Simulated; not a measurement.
# Rb on Ru(0001): change of the work function, part 3 of 4

How does one ordered layer of Rb (fcc site) change the work function of Ru(0001), and what dipole does each adsorbate carry?

Plane-wave DFT, PBE, built-in PAW.

So far, work function, upper face (eV): step 2 (the clean slab) 5.03; step 3 (17 atoms, coverage 0.25 ML, cell 2x2) 1.69.

## Step 5: The slab at 0.25 ML, atoms frozen

This step: plane-wave DFT, PBE, built-in PAW.

To see where the charge goes, the covered slab, the bare substrate and the adsorbate layer are each run at the same frozen positions and on the same grid.

File input.yaml:

```yaml
crystal:
  lattice:
    - [5.4, 0.0, 0.0]
    - [2.7, 4.6765371804, 0.0]
    - [0.0, 0.0, 27.8898403024]
  atoms:
    - { symbol: Ru, position: [0.3333333333, 0.3333333333, 0.3226981547] }
    - { symbol: Ru, position: [0.0, 0.0, 0.3993712363] }
    - { symbol: Ru, position: [0.3337150472, 0.3337150472, 0.4768045205] }
    - { symbol: Ru, position: [-0.0019707846, -0.0019707846, 0.5513914843] }
    - { symbol: Ru, position: [0.3333333333, 0.8333333333, 0.3226981547] }
    - { symbol: Ru, position: [0.0, 0.5, 0.3993712363] }
    - { symbol: Ru, position: [0.3337150472, 0.8325699056, 0.4768045205] }
    - { symbol: Ru, position: [-0.0019707846, 0.5039415692, 0.5513914843] }
    - { symbol: Ru, position: [0.8333333333, 0.3333333333, 0.3226981547] }
    - { symbol: Ru, position: [0.5, 0.0, 0.3993712363] }
    - { symbol: Ru, position: [0.8325699056, 0.3337150472, 0.4768045205] }
    - { symbol: Ru, position: [0.5039415692, -0.0019707846, 0.5513914843] }
    - { symbol: Ru, position: [0.8333333333, 0.8333333333, 0.3226981547] }
    - { symbol: Ru, position: [0.5, 0.5, 0.3993712363] }
    - { symbol: Ru, position: [0.8333333333, 0.8333333333, 0.4764105669] }
    - { symbol: Ru, position: [0.5, 0.5, 0.5524069832] }
    - { symbol: Rb, position: [0.1666666667, 0.1666666667, 0.6614079768] }
kpoints:
  mp_grid: { grid: [7, 7, 1] }
hamiltonian:
  xc: pbe
scf:
  occupations: { method: fermi_dirac, width: 0.1 }
  convergence: { dr2_threshold: 1.0e-08 }
efield:
  axis: 3
  dipole_correction: true
  ramp_position: 0.97
  ramp_width: 0.06
output:
  write_potential: true
  write_density: true
  volumetric_format: npy
```

On the command line:

```console
$ dft run input.yaml --threads 4 --pin off --max-ram 6144MiB --backend cpu --events-out ev --progress --plain --runs-dir out
```

Numbers of over 12 decimals in the logs are rounded to 6 here.

What it wrote:

```text
[...]
Crystal: 17 atoms, lattice volume = 704.311 Å³
Basis set: ecut = 420 eV, 13671 PW (Γ)
Bands: 159, of which v1, the nominal top of the filled ones, is band 133 counted from 1 (132 counted from 0)
Symmetry: 6 space group operations
[...]
k-points: 8 of 49 (time reversal used)
[...]
SCF iter   1: F=—  HF=-97319.448694 eV  |F-HF|=—  |Δ(HF+E_count)|=         —  Δρ=9.01e-3  dr2=5.69e0  ethr=1.77e-3  p=0.465 e·Å  D=1.20e-1 V/Å  ΔV_dip=-3.33 eV  dr2_dipole=2.10e0  V_vac-E_F(+/−)=1.46/4.79 eV  ⟨swp⟩=7.6  Hψ=5381  notcnv=0
[...]
SCF iter  12: F=-97319.372871 eV  HF=-97319.372871 eV  |F-HF|=4.22e-10  |Δ(HF+E_count)|=   6.29e-9  Δρ=2.29e-7  dr2=1.16e-9  ethr=3.77e-12  p=0.470 e·Å  D=1.21e-1 V/Å  ΔV_dip=-3.37 eV  dr2_dipole=2.64e-10  V_vac-E_F(+/−)=1.70/5.07 eV  ⟨swp⟩=3.4  Hψ=2616  notcnv=0
SCF 1 converged in 12 iterations: F = -97319.372871 eV  dr2 = 1.16e-9
[...]
SCF converged after 12 iterations
Free energy (F): -97319.372871 eV
[...]
Internal energy: -97318.710633 eV  (E = F + TS)
E sigma→0 (E₀):  -97319.041752 eV
Entropy (-TS):   -0.662238 eV (-38.955 meV/atom)
Fermi energy:    5.564411 eV
Dipole field:    D = 0.120865 V/Å  (p = 0.470437 e·Å, saw-weighted, corrected)
Work function:   Φ+ = 1.6968 eV   Φ− = 5.0678 eV
[...]
--- Band table (eV; the first three rows and the last of 8) ---
  k-point 0: bands = [... 129 lower, 5.7348, 5.7975, 6.4841, 6.5233, 6.5233, 6.5648, 6.5648, 6.5878, ... 22 higher]
  k-point 1: bands = [... 129 lower, 5.6881, 5.7195, 5.9858, 6.2900, 6.3071, 6.3838, 6.4715, 6.5104, ... 22 higher]
  k-point 2: bands = [... 129 lower, 5.4210, 5.4607, 5.5955, 5.6031, 5.8898, 6.0279, 6.0485, 6.0655, ... 22 higher]
  k-point 7: bands = [... 129 lower, 5.0384, 5.1636, 5.1840, 5.2397, 5.3885, 5.4052, 5.7918, 6.0051, ... 22 higher]
```

Elapsed: 47 s, on 4 threads of Arm Neoverse V1, shared host; peak memory 2.6 GiB.

The column dr2 measures how far the density is from self-consistency, as an energy; F and HF (Harris–Foulkes) agree once it is small.

Numbers from this step:

* energy at zero smearing: -97319.0418 eV
* work function, upper face: 1.697 eV
* work function, lower face: 5.068 eV
* dipole along the normal: 0.4704 e·Å
* step between the vacuum levels: -3.371 eV

The work function of the upper face is 1.70 eV.

## Step 6: The substrate of the 0.25 ML cell alone

System of this step: Rb/Ru(0001), substrate alone, atoms held. The cell holds 16 atoms: 16 Ru. Its edges and angles: a = 5.400 Å, b = 5.400 Å, c = 27.890 Å, α = 90.0°, β = 90.0°, γ = 60.0°. Vacuum lies along c.

The second part, atoms unmoved.

Edit input.yaml of step 5 so:

```diff
@@ -22,3 +22,2 @@
     - { symbol: Ru, position: [0.5, 0.5, 0.5524069832] }
-    - { symbol: Rb, position: [0.1666666667, 0.1666666667, 0.6614079768] }
 kpoints:
```

What it wrote:

```text
[...]
Crystal: 16 atoms, lattice volume = 704.311 Å³
Basis set: ecut = 420 eV, 13671 PW (Γ)
Bands: 154, of which v1, the nominal top of the filled ones, is band 128 counted from 1 (127 counted from 0)
Symmetry: 6 space group operations
[...]
k-points: 8 of 49 (time reversal used)
[...]
SCF iter   1: F=—  HF=-94050.904786 eV  |F-HF|=—  |Δ(HF+E_count)|=         —  Δρ=6.96e-3  dr2=1.33e0  ethr=1.77e-3  p=0.014 e·Å  D=3.70e-3 V/Å  ΔV_dip=-0.10 eV  dr2_dipole=8.51e-4  V_vac-E_F(+/−)=4.63/4.74 eV  ⟨swp⟩=8.2  Hψ=5304  notcnv=0
[...]
SCF iter   9: F=-94050.888773 eV  HF=-94050.888773 eV  |F-HF|=8.00e-10  |Δ(HF+E_count)|=   2.46e-8  Δρ=1.12e-6  dr2=8.28e-9  ethr=3.91e-12  p=0.004 e·Å  D=1.07e-3 V/Å  ΔV_dip=-0.03 eV  dr2_dipole=8.24e-11  V_vac-E_F(+/−)=5.05/5.08 eV  ⟨swp⟩=3.8  Hψ=4638  notcnv=0
SCF 1 converged in 9 iterations: F = -94050.888773 eV  dr2 = 8.28e-9
[...]
SCF converged after 9 iterations
Free energy (F): -94050.888773 eV
[...]
Internal energy: -94050.234226 eV  (E = F + TS)
E sigma→0 (E₀):  -94050.561500 eV
Entropy (-TS):   -0.654547 eV (-40.909 meV/atom)
Fermi energy:    3.810461 eV
Dipole field:    D = 0.001064 V/Å  (p = 0.004141 e·Å, saw-weighted, corrected)
Work function:   Φ+ = 5.0472 eV   Φ− = 5.0768 eV
[...]
--- Band table (eV; the first three rows and the last of 8) ---
  k-point 0: bands = [... 124 lower, 4.0043, 4.0043, 4.7917, 4.7917, 4.8750, 4.8750, 4.8783, 4.9566, ... 22 higher]
  k-point 1: bands = [... 124 lower, 3.9367, 3.9380, 4.2105, 4.5743, 4.5807, 4.7066, 4.7823, 4.8018, ... 22 higher]
  k-point 2: bands = [... 124 lower, 3.6822, 3.6835, 3.7064, 3.8422, 3.8893, 4.3614, 4.3631, 4.3872, ... 22 higher]
  k-point 7: bands = [... 124 lower, 3.2121, 3.3825, 3.4625, 3.4639, 3.5164, 3.7497, 3.7686, 4.0404, ... 22 higher]
```

Elapsed: 39 s, on 4 threads; peak memory 2.5 GiB; 2.5 min of CPU time.

Numbers from this step:

```yaml
energy_at_zero_smearing: -94050.5615 eV
work_function_upper_face: 5.047 eV
work_function_lower_face: 5.077 eV
dipole_along_the_normal: 0.004141 e·Å
step_between_the_vacuum_levels: -0.02967 eV
```

The work function of the upper face is 5.05 eV.

## Step 7: The adsorbate layer of the 0.25 ML cell alone

System of this step: Rb/Ru(0001), adsorbate layer alone, atoms held. The cell holds 1 atom: 1 Rb. Cell: a = 5.400 Å, b = 5.400 Å, c = 27.890 Å, α = 90.0°, β = 90.0°, γ = 60.0°. Vacuum lies along c.

The third part; a free layer of atoms may carry a moment, so spin is on.

input.yaml, the sections that differ from step 6:

```yaml
crystal:
  lattice:
    - [5.4, 0.0, 0.0]
    - [2.7, 4.6765371804, 0.0]
    - [0.0, 0.0, 27.8898403024]
  atoms:
    - { symbol: Rb, position: [0.1666666667, 0.1666666667, 0.6614079768], spin: 1.0 }
magnetization:
  spin_polarized: true
# kpoints, hamiltonian, scf, efield, output: as in step 6
```

What it wrote:

```text
[...]
Crystal: 1 atoms, lattice volume = 704.311 Å³
Basis set: ecut = 420 eV, 13671 PW (Γ)
Bands: 9, of which v1, the nominal top of the filled ones, is band 5 counted from 1 (4 counted from 0)
Symmetry: 12 space group operations
k-points: 8 of 49
[...]
Starting moments: Σ|m| = 1 μB on 1 of 1 site
[...]
SCF iter   1: F=—  HF=-3266.946321 eV  |F-HF|=—  |Δ(HF+E_count)|=         —  Δρ=6.45e-3 (↑6.45e-3 ↓5.79e-3)  dr2=3.43e-2  dr2_m=2.41e-1  M=0.095 μB ∫|m|=0.103 μB  β_m=0.30  ethr=2.99e-4  p=0.000 e·Å  D=7.51e-9 V/Å  ΔV_dip=-0.00 eV  dr2_dipole=6.36e-12  V_vac-E_F(+/−)=2.49/2.49 eV  ⟨swp⟩=1.1  Hψ=1678  notcnv=0
[...]
eigensolver tolerance schedule calibrated: the retry pair's looser diagonalisation under-reported the residual by θ = 0.22 (0.21/decade); ethr = c·dr2/N_el runs at the constant in force after the calibration composes with the one it found (an armed cap, an earlier calibration), c = 2.2e-2
[...]
spin=Collinear: LDOS preconditioning applied to the charge; magnetization (m = ρ↑ − ρ↓) channel mixes plain (no charge-response kernel on spin).
SCF iter   2: F=—  HF=-3267.029731 eV  |F-HF|=—  |Δ(HF+E_count)|=   8.34e-2  Δρ=4.51e-3 (↑4.51e-3 ↓4.20e-3)  dr2=2.09e-2  dr2_m=1.22e-1  M=0.079 μB ∫|m|=0.083 μB  β_m=0.30  ethr=8.33e-5  p=0.000 e·Å  D=6.06e-7 V/Å  ΔV_dip=-0.00 eV  dr2_dipole=1.61e-12  V_vac-E_F(+/−)=2.48/2.48 eV  ⟨swp⟩=1.9  Hψ=202  notcnv=0  κ⁻¹=1.0e0(r=1)
[...]
SCF iter   8: F=—  HF=-3267.117086 eV  |F-HF|=—  |Δ(HF+E_count)|=   1.38e-3  Δρ=5.62e-4 (↑5.61e-4 ↓5.62e-4)  dr2=3.18e-7  dr2_m=2.03e-3  M=0.027 μB ∫|m|=0.028 μB  β_m=0.39  ethr=7.81e-9  p=0.000 e·Å  D=2.49e-6 V/Å  ΔV_dip=-0.00 eV  dr2_dipole=1.88e-14  V_vac-E_F(+/−)=2.31/2.32 eV  ⟨swp⟩=3.4  Hψ=305  notcnv=0
[...]
spin-set hold released at iteration 8 (site moments contracting): the magnetisation degrees of freedom join the quasi-Newton model from the next iteration; the mixer history was flushed
SCF iter   9: F=—  HF=-3267.117957 eV  |F-HF|=—  |Δ(HF+E_count)|=   8.71e-4  Δρ=3.55e-4 (↑3.54e-4 ↓3.55e-4)  dr2=2.01e-7  dr2_m=8.11e-4  M=0.022 μB ∫|m|=0.023 μB  β_m=0.58  ethr=7.70e-10  p=0.000 e·Å  D=2.48e-6 V/Å  ΔV_dip=-0.00 eV  dr2_dipole=2.88e-14  V_vac-E_F(+/−)=2.32/2.32 eV  ⟨swp⟩=3.0  Hψ=305  notcnv=0
density mixer auto → msr1: a metal under ldos (density of states about μ 0.82 of a free-electron gas's, 10 screened modes)
SCF iter  10: F=—  HF=-3267.118590 eV  |F-HF|=—  |Δ(HF+E_count)|=   6.33e-4  Δρ=2.06e-5 (↑2.06e-5 ↓2.04e-5)  dr2=4.26e-8  dr2_m=2.71e-6  M=0.010 μB ∫|m|=0.010 μB  β_m=0.79  ethr=4.87e-10  p=0.000 e·Å  D=2.41e-6 V/Å  ΔV_dip=-0.00 eV  dr2_dipole=4.54e-16  V_vac-E_F(+/−)=2.32/2.32 eV  ⟨swp⟩=4.0  Hψ=359  notcnv=0
[...]
SCF iter  14: F=-3267.118626 eV  HF=-3267.118626 eV  |F-HF|=1.61e-10  |Δ(HF+E_count)|=   3.04e-9  Δρ=3.54e-8 (↑3.54e-8 ↓3.25e-8)  dr2=1.93e-11  dr2_m=4.20e-12  M=0.000 μB ∫|m|=0.000 μB  ethr=1.00e-12  p=0.000 e·Å  D=2.39e-6 V/Å  ΔV_dip=-0.00 eV  dr2_dipole=3.27e-15  V_vac-E_F(+/−)=2.32/2.32 eV  ⟨swp⟩=3.9  Hψ=409  notcnv=0
SCF 1 converged in 14 iterations: F = -3267.118626 eV  dr2 = 1.93e-11
[...]
WARN: the starting moments were not kept: the SCF closed with an absolute magnetisation of 1.2e-5 μB, where they sum to 1 μB in size (1 site). That is at most 0.1 of that sum. Measured as dr2_m measures the in/out step, that magnetisation stands 5.3e-12 eV from none, at or under the dr2_threshold of 1.0e-8 eV: it is no larger than a step whose dr2_m would equal this threshold. The system may hold no moment; this SCF  [...]
[...]
SCF converged after 14 iterations
Magnetization: 0.0000 μB (4.5000 up, 4.5000 down)
Absolute magnetization: 0.0000 μB (∫|ρ↑−ρ↓|, with the PAW one-centre terms)
[...]
Per-site moments (μB) at R_I (Å): [(4.856723018956066e-6, 2.227500)]
Free energy (F): -3267.118626 eV
[...]
Internal energy: -3267.078043 eV  (E = F + TS)
E sigma→0 (E₀):  -3267.098335 eV
Entropy (-TS):   -0.040583 eV (-40.583 meV/atom)
Fermi energy:    -1.715171 eV
Dipole field:    D = 0.000002 V/Å  (p = 0.000009 e·Å, saw-weighted, corrected)
Work function:   Φ+ = 2.3160 eV   Φ− = 2.3160 eV
[...]
--- Band table (eV; the first three rows and the last of 16) ---
[...]
```

Wall time 6.2 s (4 threads); peak memory 0.8 GiB; 23 s of CPU time.

Numbers from this step:

```yaml
energy_at_zero_smearing: -3267.0983 eV
work_function_upper_face: 2.316 eV
dipole_along_the_normal: 9.45e-6 e·Å
```

At this spacing and smearing the free layer keeps no moment.

## Step 8: Density difference at 0.25 ML

This step: plane-wave DFT, PBE, built-in PAW; density difference on adsorption.

The densities of the parts are taken from that of the whole and averaged over planes; the first moment of what is left gives the step in the potential.

Numbers from this step:

- largest charge moved: 0.009895 e/Å²
- potential step from the moved charge: -3.341 eV

The electron density difference oscillates, so the rows of the table below give means over windows of 1 Å about each position, cut where the curve ends. Its maxima inside the range that stand out by 2 % of the span (Å: e/Å³): 9.0: 2.9e-4, 12.9: 0.00133, 13.7: 0.00110, 15.4: 0.00278, 16.6: 0.0129, 19.3: -0.00195. Its minima: 12.2: -2.3e-4, 13.2: -0.00203, 15.1: -0.00375, 15.7: -0.00603, 18.0: -0.00485, 19.9: -0.00238.

Planar mean, whole system less its parts. Electron density difference against z; means over each step:

```
z (Å)  electron density difference (e/Å³)
    4                             -3.0e-7
    5                             -2.4e-6
    6                             -1.4e-5
    7                             -3.3e-5
    8                              5.5e-5
    9                              9.2e-6
   10                             -1.7e-5
   11                             -7.0e-5
   12                             -9.1e-5
   13                             -9.2e-5
   14                              2.1e-4
   15                             -8.1e-4
   16                             0.00207
   17                             0.00858
   18                            -0.00383
   19                            -0.00306
   20                            -0.00215
   21                             -8.4e-4
   22                             -3.2e-5
   23                              6.8e-5
   24                              3.8e-5
   25                              1.4e-5
   26                              4.4e-6
   27                              1.1e-6
```

Planar mean, whole system less its parts. The electrons moved below z by z:

z (Å), electrons moved below z (e/Å²) and a bar from the least value:
```
        4    0.00000 #######
        5    0.00000 #######
        6   -0.00001 #######
        7   -0.00004 #######
        8   -0.00002 #######
        9    0.00002 #######
       10    0.00002 #######
       11   -0.00001 #######
       12   -0.00010 #######
       13    0.00030 ########
       14    0.00002 #######
       15   -0.00074 #####
       16   -0.00262 
       17    0.00795 ##############################
       18    0.00788 ##############################
       19    0.00379 ##################
       20    0.00160 ############
       21    0.00009 ########
       22   -0.00015 #######
       23   -0.00009 #######
       24   -0.00003 #######
       25   -0.00001 #######
       26    0.00000 #######
       27    0.00000 #######
```

(Part 3 of 4 ends here.)

[Logs are printed without paths, hosts, clocks, repeated set-up lines and the standing remarks that a program may print on its own settings, such as how far it seeks lower states.]

[Hosts, paths, dates, database ids (printed as entryN), source tags and the programs' standing remarks are cut or masked in the printed files.]

[Maps of the electrostatic potential energy from the program leave out the sawtooth potential of an applied field or a dipole correction, so their vacuum need not be flat; planar profiles and work functions include it.]
